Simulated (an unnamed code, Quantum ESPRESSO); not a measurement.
# Gate doping of 1T-ZnF2, 1 layer, part 3 of 8

Aim: where the induced charge goes and how the bands change when 1T-ZnF2, 1 layer is doped by a gate.

Quantum ESPRESSO 7.5; plane-wave DFT, PBE, GBRV ultrasoft pseudopotentials; geometry by the unnamed code with PAW datasets.

So far. Step 3 (Ground state: neutral sheet, no gate): The run needed 15 iterations to bring the estimated error under 1e-07 Ry.

**6. Band structure: neutral sheet, no gate**

The density is frozen and the levels are solved along a path.

The input, g0.bands.in:

```
&control
  prefix = 'g0.bands'
  outdir = './out'
  pseudo_dir = './pseudo'
  calculation = 'bands'
  tefield = .true.
  dipfield = .true.
/
&system
  ibrav = 0
  nat = 3
  ntyp = 2
  ecutwfc = 40
  ecutrho = 200
  occupations = 'smearing'
  smearing = 'fd'
  degauss = 0.004
  edir = 3
  emaxpos = 0.228915
  eopreg = 0.01
  eamp = 0.0
  nbnd = 23
/
&electrons
  conv_thr = 1e-07
  mixing_beta = 0.4
  electron_maxstep = 120
  mixing_mode = 'local-TF'
/
ATOMIC_SPECIES
  F   18.9984  f_pbe_v1.4.uspp.F.UPF
  Zn  65.3800  zn_pbe_v1.uspp.F.UPF
CELL_PARAMETERS angstrom
  3.17212205224709 -0.00000000000000 0.00000000000000
  -1.58606102612354 2.74713828115081 0.00000000000000
  0.00000000000000 0.00000000000000 24.07486515440000
ATOMIC_POSITIONS crystal
  F   0.666666666667 0.333333333333 0.459264699855
  Zn  0.000000000000 -0.000000000000 0.500000083733
  F   0.333333333333 0.666666666667 0.540735216412
K_POINTS crystal_b
4
  0.0000000000 0.0000000000 0.0000000000 14
  0.5000000000 0.0000000000 0.0000000000 14
  0.3333333333 0.3333333333 0.0000000000 14
  0.0000000000 0.0000000000 0.0000000000 1
```

On the command line:

```bash
cp -r out/g0.save out/g0.bands.save
cp out/g0.xml out/g0.bands.xml
OMP_NUM_THREADS=1 mpirun -n 4 pw.x -nk 4 -in g0.bands.in > g0.bands.out
```

The log of the run:

```text
[banner, memory and clock lines left out]
Program PWSCF v.7.5 starts

          URL

     Presently no symmetry can be used with electric field

     Atomic positions and unit cell read from directory:
     ./out/g0.bands.save/

     G-vector sticks info

     bravais-lattice index     =            0
     lattice parameter (alat)  =       5.9944  a.u.
     unit-cell volume          =    1415.7640 (a.u.)^3
     number of atoms/cell      =            3
     number of atomic types    =            2
     number of electrons       =        34.00
     number of Kohn-Sham states=           23
     kinetic-energy cutoff     =      40.0000  Ry
     charge density cutoff     =     200.0000  Ry
     Exchange-correlation= SLA  PW   PBE  PBE
                           (   1   4   3   4   0   0   0)

     celldm(1)=   5.994442  celldm(2)=   0.000000  celldm(3)=   0.000000
     celldm(4)=   0.000000  celldm(5)=   0.000000  celldm(6)=   0.000000

     crystal axes: (cart. coord. in units of alat)
               a(1) = (   1.000000  -0.000000   0.000000 )
               a(2) = (  -0.500000   0.866025   0.000000 )
               a(3) = (   0.000000   0.000000   7.589514 )

     reciprocal axes: (cart. coord. in units 2 pi/alat)
               b(1) = (  1.000000  0.577350 -0.000000 )
               b(2) = (  0.000000  1.154701 -0.000000 )
               b(3) = ( -0.000000 -0.000000  0.131761 )

     PseudoPot. # 1 for F  read from file:
     ./pseudo/f_pbe_v1.4.uspp.F.UPF
     Pseudo is Ultrasoft, Zval =  7.0
     Generated by new atomic code, or converted to UPF format
     Using radial grid of  799 points,  4 beta functions with:
                l(1) =   0
                l(2) =   0
                l(3) =   1
                l(4) =   1
     Q(r) pseudized with  8 coefficients,  rinner =    0.950   0.950   0.950

     PseudoPot. # 2 for Zn read from file:
     ./pseudo/zn_pbe_v1.uspp.F.UPF
     Pseudo is Ultrasoft, Zval = 20.0
     Generated by new atomic code, or converted to UPF format
     Using radial grid of  943 points,  6 beta functions with:
                l(1) =   0
                l(2) =   0
                l(3) =   1
                l(4) =   1
                l(5) =   2
                l(6) =   2
     Q(r) pseudized with  8 coefficients,  rinner =    1.100   1.100   1.100
                                                       1.100   1.100

     atomic species   valence    mass     pseudopotential
     F                 7.00    18.99840     F ( 1.00)
     Zn               20.00    65.38000     Zn( 1.00)

     No symmetry found

   Cartesian axes

     site n.     atom                  positions (alat units)
         1        F      tau(   1) = (   0.5000000   0.2886751   3.4855959  )
         2        Zn     tau(   2) = (   0.0000000   0.0000000   3.7947577  )
         3        F      tau(   3) = (  -0.0000000   0.5773503   4.1039176  )

     number of k points=    43  Fermi-Dirac smearing, width (Ry)=  0.0040
                       cart. coord. in units 2pi/alat
        k(    1) = (   0.0000000   0.0000000   0.0000000), wk =   0.0465116
        k(    2) = (   0.0357143   0.0206197   0.0000000), wk =   0.0465116
        k(    3) = (   0.0714286   0.0412393   0.0000000), wk =   0.0465116
        k(    4) = (   0.1071429   0.0618590   0.0000000), wk =   0.0465116
        k(    5) = (   0.1428571   0.0824786   0.0000000), wk =   0.0465116
        k(    6) = (   0.1785714   0.1030983   0.0000000), wk =   0.0465116
        k(    7) = (   0.2142857   0.1237179   0.0000000), wk =   0.0465116
        k(    8) = (   0.2500000   0.1443376   0.0000000), wk =   0.0465116
        k(    9) = (   0.2857143   0.1649572   0.0000000), wk =   0.0465116
        k(   10) = (   0.3214286   0.1855769   0.0000000), wk =   0.0465116
        k(   11) = (   0.3571429   0.2061965   0.0000000), wk =   0.0465116
        k(   12) = (   0.3928571   0.2268162   0.0000000), wk =   0.0465116
        k(   13) = (   0.4285714   0.2474358   0.0000000), wk =   0.0465116
        k(   14) = (   0.4642857   0.2680555   0.0000000), wk =   0.0465116
        k(   15) = (   0.5000000   0.2886751   0.0000000), wk =   0.0465116
        k(   16) = (   0.4880952   0.3092948   0.0000000), wk =   0.0465116
        k(   17) = (   0.4761905   0.3299144   0.0000000), wk =   0.0465116
        k(   18) = (   0.4642857   0.3505341   0.0000000), wk =   0.0465116
        k(   19) = (   0.4523810   0.3711537   0.0000000), wk =   0.0465116
        k(   20) = (   0.4404762   0.3917734   0.0000000), wk =   0.0465116
        k(   21) = (   0.4285714   0.4123930   0.0000000), wk =   0.0465116
        k(   22) = (   0.4166667   0.4330127   0.0000000), wk =   0.0465116
        k(   23) = (   0.4047619   0.4536324   0.0000000), wk =   0.0465116
        k(   24) = (   0.3928571   0.4742520   0.0000000), wk =   0.0465116
        k(   25) = (   0.3809524   0.4948717   0.0000000), wk =   0.0465116
        k(   26) = (   0.3690476   0.5154913   0.0000000), wk =   0.0465116
        k(   27) = (   0.3571429   0.5361110   0.0000000), wk =   0.0465116
        k(   28) = (   0.3452381   0.5567306   0.0000000), wk =   0.0465116
        k(   29) = (   0.3333333   0.5773503   0.0000000), wk =   0.0465116
        k(   30) = (   0.3095238   0.5361110   0.0000000), wk =   0.0465116
        k(   31) = (   0.2857143   0.4948717   0.0000000), wk =   0.0465116
        k(   32) = (   0.2619048   0.4536324   0.0000000), wk =   0.0465116
        k(   33) = (   0.2380952   0.4123930   0.0000000), wk =   0.0465116
        k(   34) = (   0.2142857   0.3711537   0.0000000), wk =   0.0465116
        k(   35) = (   0.1904762   0.3299144   0.0000000), wk =   0.0465116
        k(   36) = (   0.1666667   0.2886751   0.0000000), wk =   0.0465116
        k(   37) = (   0.1428571   0.2474358   0.0000000), wk =   0.0465116
        k(   38) = (   0.1190476   0.2061965   0.0000000), wk =   0.0465116
        k(   39) = (   0.0952381   0.1649572   0.0000000), wk =   0.0465116
        k(   40) = (   0.0714286   0.1237179   0.0000000), wk =   0.0465116
        k(   41) = (   0.0476190   0.0824786   0.0000000), wk =   0.0465116
        k(   42) = (   0.0238095   0.0412393   0.0000000), wk =   0.0465116
        k(   43) = (   0.0000000   0.0000000   0.0000000), wk =   0.0465116

     Dense  grid:    67879 G-vectors     FFT dimensions: (  27,  27, 216)

     Smooth grid:    48195 G-vectors     FFT dimensions: (  25,  25, 192)

     The potential is recalculated from file :
     ./out/g0.bands.save/charge-density

     negative rho (up, down):  7.617E-04 0.000E+00

     Adding external electric field

     Computed dipole along edir(3) :
[...]
-128.6560 -82.8953 -82.8557 -82.8537 -27.4108 -27.2669 -11.5397 -10.7655
   -10.1754 -10.1281  -9.5945  -9.5404  -9.2775  -9.1731  -8.4009  -7.2011
    -6.9039   1.5377   3.4453   5.1595   6.0360   6.6090   6.7149

          k = 0.4881 0.3093 0.0000 (  6042 PWs)   bands (ev):

  -128.6560 -82.8953 -82.8557 -82.8537 -27.4102 -27.2670 -11.5350 -10.7684
   -10.1747 -10.1256  -9.5966  -9.5367  -9.3377  -9.1197  -8.4023  -7.2008
    -6.9089   1.5433   3.4600   5.1632   6.0433   6.6165   6.7231

          k = 0.4762 0.3299 0.0000 (  6060 PWs)   bands (ev):

  -128.6560 -82.8953 -82.8557 -82.8537 -27.4084 -27.2671 -11.5210 -10.7766
   -10.1728 -10.1185  -9.6043  -9.5254  -9.4339  -9.0419  -8.4066  -7.2000
    -6.9236   1.5601   3.5036   5.1741   6.0654   6.6391   6.7475

          k = 0.4643 0.3505 0.0000 (  6078 PWs)   bands (ev):

  -128.6560 -82.8953 -82.8557 -82.8538 -27.4054 -27.2674 -11.4977 -10.7891
   -10.1696 -10.1080  -9.6290  -9.5248  -9.5064  -8.9693  -8.4144  -7.1988
    -6.9468   1.5872   3.5753   5.1921   6.1019   6.6766   6.7882

          k = 0.4524 0.3712 0.0000 (  6082 PWs)   bands (ev):

  -128.6560 -82.8953 -82.8556 -82.8538 -27.4013 -27.2679 -11.4655 -10.8045
   -10.1653 -10.0957  -9.7036  -9.5728  -9.4797  -8.9053  -8.4265  -7.1971
    -6.9767   1.6235   3.6735   5.2171   6.1524   6.7290   6.8450

          k = 0.4405 0.3918 0.0000 (  6078 PWs)   bands (ev):

  -128.6560 -82.8953 -82.8556 -82.8539 -27.3961 -27.2686 -11.4246 -10.8215
   -10.1600 -10.0830  -9.8133  -9.5904  -9.4452  -8.8509  -8.4440  -7.1953
    -7.0108   1.6676   3.7965   5.2485   6.2158   6.7961   6.9179

          k = 0.4286 0.4124 0.0000 (  6076 PWs)   bands (ev):

  -128.6560 -82.8953 -82.8555 -82.8540 -27.3899 -27.2699 -11.3756 -10.8386
   -10.1540 -10.0712  -9.9318  -9.6018  -9.4033  -8.8062  -8.4680  -7.1934
    -7.0464   1.7175   3.9418   5.2858   6.2896   6.8773   7.0066

          k = 0.4167 0.4330 0.0000 (  6070 PWs)   bands (ev):

  -128.6560 -82.8953 -82.8555 -82.8541 -27.3827 -27.2716 -11.3191 -10.8546
   -10.1482 -10.0613 -10.0513  -9.6119  -9.3547  -8.7714  -8.4993  -7.1916
    -7.0810   1.7712   4.1068   5.3284   6.3683   6.9715   7.1108

          k = 0.4048 0.4536 0.0000 (  6078 PWs)   bands (ev):

  -128.6560 -82.8953 -82.8554 -82.8542 -27.3747 -27.2741 -11.2560 -10.8686
   -10.1791 -10.1327 -10.0536  -9.6218  -9.3004  -8.7461  -8.5380  -7.1901
    -7.1122   1.8264   4.2886   5.3752   6.4368   7.0731   7.2300

          k = 0.3929 0.4743 0.0000 (  6086 PWs)   bands (ev):

  -128.6560 -82.8953 -82.8553 -82.8543 -27.3658 -27.2775 -11.1872 -10.8800
   -10.2921 -10.1286 -10.0486  -9.6313  -9.2416  -8.7299  -8.5837  -7.1889
    -7.1384   1.8806   4.4843   5.4250   6.4553   7.0992   7.2283

          k = 0.3810 0.4949 0.0000 (  6096 PWs)   bands (ev):

  -128.6560 -82.8953 -82.8553 -82.8544 -27.3563 -27.2819 -11.1144 -10.8881
   -10.4035 -10.1205 -10.0464  -9.6403  -9.1801  -8.7225  -8.6345  -7.1881
    -7.1586   1.9314   4.6905   5.4757   6.3693   7.0987   7.3505

          k = 0.3690 0.5155 0.0000 (  6104 PWs)   bands (ev):

  -128.6560 -82.8953 -82.8552 -82.8546 -27.3462 -27.2876 -11.0398 -10.8927
   -10.5080 -10.1115 -10.0474  -9.6484  -9.1183  -8.7230  -8.6869  -7.1876
    -7.1728   1.9761   4.9042   5.5244   6.1939   7.1939   7.4900

          k = 0.3571 0.5361 0.0000 (  6124 PWs)   bands (ev):

  -128.6560 -82.8953 -82.8551 -82.8547 -27.3357 -27.2947 -10.9675 -10.8935
   -10.6019 -10.1014 -10.0521  -9.6550  -9.0609  -8.7347  -8.7307  -7.1874
    -7.1816   2.0118   5.1219   5.5665   5.9827   7.3465   7.6310

          k = 0.3452 0.5567 0.0000 (  6118 PWs)   bands (ev):

  -128.6560 -82.8953 -82.8550 -82.8548 -27.3248 -27.3033 -10.9069 -10.8907
   -10.6771 -10.0896 -10.0611  -9.6594  -9.0171  -8.7659  -8.7447  -7.1873
    -7.1860   2.0356   5.3403   5.5952   5.7651   7.5327   7.7500

          k = 0.3333 0.5774 0.0000 (  6150 PWs)   bands (ev):

  -128.6560 -82.8953 -82.8549 -82.8549 -27.3142 -27.3130 -10.8846 -10.8840
   -10.7094 -10.0751 -10.0748  -9.6611  -9.0011  -8.7641  -8.7640  -7.1874
    -7.1872   2.0443   5.5545   5.5549   5.6023   7.7330   7.7341

          k = 0.3095 0.5361 0.0000 (  6122 PWs)   bands (ev):

  -128.6560 -82.8953 -82.8551 -82.8547 -27.3398 -27.2911 -10.9645 -10.8629
   -10.6448 -10.1189 -10.0327  -9.6521  -9.0327  -8.8131  -8.6703  -7.1864
    -7.1856   2.0026   5.1852   5.4911   5.9737   7.2481   7.3571

          k = 0.2857 0.4949 0.0000 (  6104 PWs)   bands (ev):

  -128.6560 -82.8953 -82.8552 -82.8545 -27.3738 -27.2690 -11.0474 -10.8358
   -10.5886 -10.1807  -9.9770  -9.6165  -9.0562  -8.8638  -8.5392  -7.1864
    -7.1834   1.8617   4.9132   5.1767   6.3633   6.5276   6.8318

          k = 0.2619 0.4536 0.0000 (  6094 PWs)   bands (ev):

  -128.6560 -82.8953 -82.8552 -82.8543 -27.4157 -27.2480 -11.0899 -10.8160
   -10.5826 -10.2425  -9.9380  -9.5443  -9.0352  -8.8956  -8.4057  -7.1970
    -7.1765   1.6100   4.7100   4.7409   5.8328   6.1665   6.1935

          k = 0.2381 0.4124 0.0000 (  6082 PWs)   bands (ev):

  -128.6560 -82.8953 -82.8552 -82.8541 -27.4647 -27.2288 -11.0897 -10.8214
   -10.6136 -10.2756  -9.9383  -9.4565  -8.9707  -8.8809  -8.2782  -7.2213
    -7.1641   1.2597   4.1846   4.5919   5.2088   5.5096   5.6421

          k = 0.2143 0.3712 0.0000 (  6040 PWs)   bands (ev):

  -128.6560 -82.8953 -82.8550 -82.8539 -27.5195 -27.2120 -11.0536 -10.8608
   -10.6646 -10.2615  -9.9700  -9.3901  -8.8732  -8.8029  -8.1585  -7.2598
    -7.1448   0.8384   3.6574   4.2815   4.6750   4.8933   5.3488

          k = 0.1905 0.3299 0.0000 (  6050 PWs)   bands (ev):

  -128.6560 -82.8954 -82.8548 -82.8537 -27.5784 -27.1976 -10.9979 -10.9218
   -10.7223 -10.2072 -10.0122  -9.3482  -8.7561  -8.6802  -8.0471  -7.3087
    -7.1178   0.3755   3.1552   3.8216   4.1889   4.3318   5.1578

          k = 0.1667 0.2887 0.0000 (  6028 PWs)   bands (ev):

  -128.6560 -82.8954 -82.8546 -82.8535 -27.6390 -27.1859 -10.9858 -10.9533
   -10.7729 -10.1296 -10.0369  -9.3119  -8.6351  -8.5472  -7.9460  -7.3564
    -7.0830  -0.1048   2.6906   3.3588   3.7407   3.8296   4.8169

          k = 0.1429 0.2474 0.0000 (  6040 PWs)   bands (ev):

  -128.6560 -82.8955 -82.8542 -82.8534 -27.6987 -27.1768 -11.0415 -10.9547
   -10.8056 -10.0420 -10.0169  -9.2654  -8.5259  -8.4282  -7.8692  -7.3778
    -7.0419  -0.5824   2.2698   2.9415   3.3425   3.3887   4.3998

          k = 0.1190 0.2062 0.0000 (  6026 PWs)   bands (ev):

  -128.6561 -82.8955 -82.8539 -82.8532 -27.7548 -27.1699 -11.0844 -10.9937
   -10.8387  -9.9531  -9.9480  -9.1957  -8.4402  -8.3355  -7.8444  -7.3369
    -6.9979  -1.0394   1.8971   2.5825   3.0007   3.0106   4.0130

          k = 0.0952 0.1650 0.0000 (  6004 PWs)   bands (ev):

  -128.6561 -82.8955 -82.8536 -82.8531 -27.8048 -27.1650 -11.1139 -11.0415
   -10.8860  -9.8695  -9.8585  -9.0917  -8.3815  -8.2749  -7.8737  -7.2317
    -6.9554  -1.4574   1.5765   2.2861   2.6971   2.7183   3.6890

          k = 0.0714 0.1237 0.0000 (  6000 PWs)   bands (ev):

  -128.6561 -82.8956 -82.8533 -82.8531 -27.8464 -27.1617 -11.1321 -11.0849
   -10.9374  -9.7967  -9.7808  -8.9519  -8.3462  -8.2483  -7.9262  -7.1015
    -6.9192  -1.8164   1.3136   2.0544   2.4501   2.4971   3.4320

          k = 0.0476 0.0825 0.0000 (  5964 PWs)   bands (ev):

  -128.6561 -82.8956 -82.8531 -82.8530 -27.8775 -27.1596 -11.1418 -11.1187
   -10.9812  -9.7400  -9.7285  -8.7940  -8.3279  -8.2557  -7.9767  -6.9829
    -6.8928  -2.0951   1.1162   1.8884   2.2718   2.3383   3.2458

          k = 0.0238 0.0412 0.0000 (  5966 PWs)   bands (ev):

  -128.6561 -82.8956 -82.8530 -82.8530 -27.8968 -27.1585 -11.1461 -11.1400
   -11.0100  -9.7038  -9.7002  -8.6525  -8.3201  -8.2906  -8.0116  -6.9013
    -6.8773  -2.2728   0.9929   1.7886   2.1641   2.2427   3.1331

          k = 0.0000 0.0000 0.0000 (  5995 PWs)   bands (ev):

  -128.6561 -82.8956 -82.8530 -82.8530 -27.9033 -27.1581 -11.1473 -11.1473
   -11.0199  -9.6914  -9.6914  -8.5866  -8.3181  -8.3181  -8.0239  -6.8724
    -6.8724  -2.3341   0.9508   1.7553   2.1280   2.2108   3.0954

     XML data file, pseudopotentials, collected wavefunctions

[key lines of the parts left out:]
Dipole field          0.0000 Ry au,
```

This step gave:

| Quantity | Value |
| --- | --- |
| valence top, on the run's zero | -6.872 eV |
| conduction bottom, on the run's zero | -2.334 eV |

Band numbers count within the set of bands kept for display. The electronic bands at the labelled points (eV, zero at the highest filled level of the SCF mesh; v1 is the highest filled band, c1 the lowest empty one):

```
  point     v4     v3     v2     v1    c1
      Γ  -1.45  -1.15   0.00   0.00  4.54
halfway  -1.63  -1.03  -0.56  -0.07  6.30
      M  -2.30  -1.53  -0.33  -0.03  8.41
halfway  -1.90  -1.63  -0.32  -0.21  8.64
      K  -1.89  -1.89  -0.32  -0.32  8.92
halfway  -1.68  -1.07  -0.49  -0.21  6.77
      Γ  -1.45  -1.15   0.00   0.00  4.54
```

Along this path the valence top lies at Γ and the conduction bottom at Γ. The valence levels at Γ and M lie only 0.03 eV apart, so strain, functional or spin-orbit coupling can change their order.

(Part 3 of 8 ends here.)

[Logs are printed without paths, hosts, clocks, repeated set-up lines and the standing remarks that a program may print on its own settings, such as how far it seeks lower states.]

[Hosts, paths, dates, database ids (printed as entryN), source tags and the programs' standing remarks are cut or masked in the printed files.]

[Maps of the electrostatic potential energy from the unnamed code leave out the sawtooth potential of an applied field or a dipole correction, so their vacuum need not be flat; planar profiles and work functions include it.]
